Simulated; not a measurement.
## GeSe2 monolayer (2H): optical mode 2 E' against strain, fitted and tested on a withheld row

System: GeSe2 monolayer (2H), 1 Ge and 2 Se in the cell. From the study “GeSe2 monolayer (2H) under biaxial strain in the plane of the sheet”.

Method: DFT PBE, scalar-relativistic, plane waves, PAW; PAW set soft_1. Settings shared by all rows: cutoff 420 eV, 15×15×1 k-mesh. These are harmonic frequencies at zero temperature: anharmonic shifts, linewidths and thermal expansion are left out. The starting cell was built on a prototype and not taken from a measurement. Only the zone centre was solved, so an instability at another wavevector cannot show here.

Optical modes are counted from below at rest and tracked from member to member by their patterns, and modes that stay within 0.3 cm⁻¹ of each other stand once; labels, where given, are those at rest; imaginary frequencies occur in the series; the cell is clamped and the atoms are relaxed; all runs use 15×15×1 k points and Methfessel-Paxton smearing of 0.2 eV.

The table, with one value held back:

```csv
strain (%),optical mode 2 E' (cm⁻¹)
-3,?
-2,138.59
-1,136.20
0,132.05
1,127.14
2,121.82
3,116.52
4,111.63
5,107.19
```

What optical mode 2 E' should the row at strain = -3 % hold? Fit a suitable law to the other rows.

**Law.** A mode that keeps its pattern shifts smoothly with strain, linearly at first; a cubic holds the slope and its change. In symbols, ω = c0 + c1 x + c2 x² + c3 x³, x in %, with optical mode 2 E' in cm⁻¹.

**Fit.** Least squares on 8 rows gives c0 = 132.07, c1 = -4.4754, c2 = -0.44726 and c3 = 0.07.

```csv
strain (%),computed,fit,computed − fit
-2,138.59,138.672,-0.082
-1,136.20,136.028,0.172
0,132.05,132.070,-0.020
1,127.14,127.217,-0.077
2,121.82,121.890,-0.070
3,116.52,116.508,0.012
4,111.63,111.492,0.138
5,107.19,107.261,-0.072
```

At zero strain the mode shifts by -4.48 cm⁻¹, or -3.39 %, for each percent of strain.

**Prediction.** At strain = -3 % the law predicts 139.581 cm⁻¹. The computed value is 133.49 cm⁻¹, 6.091 below the prediction (4.4 % of it). The row lies beyond the fitted rows, so this is an extrapolation. The miss is 64 times the rms residual of the fit, 0.095.

So the prediction fails: the law follows the fitted rows but not this one.

Measured cost of this study's runs, whether or not they are used above (PBE, GeSe2, 3 atoms, k-mesh 15×15×1, cutoff 420 eV), all on 4 threads of Arm Neoverse V1, shared host:

| run | runs | wall time |
| --- | --- | --- |
| cell relaxation | 2 | 42 to 49 s each |
| DFPT phonons | 9 | 1.7 to 2.4 min each |
| relaxation of atoms | 8 | 23 to 27 s each |

[Logs are printed without paths, hosts, clocks, repeated set-up lines and the standing remarks that a program may print on its own settings, such as how far it seeks lower states.]

[Hosts, paths, dates, database ids (printed as entryN), source tags and the programs' standing remarks are cut or masked in the printed files.]
